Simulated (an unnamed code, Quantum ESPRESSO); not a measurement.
Computed results, one entry a study.

```
! title: AlFe in the B2 ordering: electron–phonon coupling with Quantum ESPRESSO
! method: DFT PBE, scalar-relativistic, plane waves, PAW (and 1 further level or step)
! program: the unnamed code and Quantum ESPRESSO 7.5
! settings of one run: cutoff 420 eV, 6×6×6 k-mesh, Methfessel-Paxton occupations, smearing width 0.2 eV, collinear spin, 8×8×8 scattering mesh, electron occupations off, 2×2×2 q-mesh, starting moments 0 0.86 μB
! notes: The structure was built from a prototype and need not be the compound’s stable phase. The run is spin-polarised, with a total moment of 0.74 μB a cell (absolute 0.82). The program’s warnings: magnetic order settling ended and stability check not made. The resistivity is not converged: the component that moves most changes by 81 % between the two finest meshes at 300 K. The structure is a hand-built model. In the run quoted no mode is imaginary at the wavevectors of the 2×2×2 mesh; wavevectors off that mesh are interpolated. Only scattering by harmonic phonons counts; impurities, grain boundaries, magnons and spin disorder and thermal expansion are left out. [rest of the remark cut]
! run: PBE, q 2×2×2, k 6×6×6, scattering 8×8×8 (Methfessel–Paxton smearing of 0.2 eV)
! coupling constant λ: spin up: 0.0943; spin down: 0.817
! log mean phonon energy ħω_log: spin up: 20.3 meV; spin down: 19.3 meV
! states at the Fermi level: spin up: 0.214 states/eV/spin/cell; spin down: 2.10 states/eV/spin/cell
! resistivity at 300 K: 11.7 μΩ cm
! Drude plasma energy: spin up: 2.75 eV; spin down: 4.71 eV
! resistivity times mean free path: 6.23 × 10⁻¹⁶ Ω m²
! change between its two finest scattering meshes: λ 32 %, resistivity at 300 K 81 %
! time of that run: 28 s
! coupling λ by Gaussian sums at 0.2 eV, Quantum ESPRESSO, GBRV, cutoff 707 eV, q 2×2×2, k 8×8×8: 1.28
! coupling λ by Gaussian sums at 0.2 eV, Quantum ESPRESSO, GBRV, cutoff 707 eV, q 2×2×2, k 10×10×10: 0.849
CELL_PARAMETERS angstrom
2.87527 0.00000 0.00000
0.00000 2.87527 0.00000
0.00000 0.00000 2.87527
ATOMIC_POSITIONS crystal
Al 0.00000 0.00000 0.00000
Fe 0.50000 0.50000 0.50000
```

Measured cost of this study's runs, whether or not they are used above (PBE, spin-polarised, AlFe, 2 atoms), on shared hosts:

| program | run | k-mesh | cutoff | q-mesh | dense mesh | hardware | wall time |
| --- | --- | --- | --- | --- | --- | --- | --- |
| unnamed code | SCF | 6×6×6 | 420 eV | – | – | 4 threads of Arm Neoverse V1 | 1.2 s |
| unnamed code | cell relaxation | 6×6×6 | 420 eV | – | – | 4 threads of Arm Neoverse V1 | 3.7 s |
| unnamed code | cell relaxation | 10×10×10 | 420 eV | – | – | 4 threads of Arm Neoverse V1 | 2.7 s |
| unnamed code | DFPT phonons and electron-phonon coupling | 6×6×6 | 420 eV | 2×2×2 | 8×8×8 | 4 threads of Arm Neoverse V1 | 28 s |

Each time is that of one step. Some steps read the files of earlier runs, which need not all be listed here.

[Logs are printed without paths, hosts, clocks, repeated set-up lines and the standing remarks that a program may print on its own settings, such as how far it seeks lower states.]

[Hosts, paths, dates, database ids (printed as entryN), source tags and the programs' standing remarks are cut or masked in the printed files.]
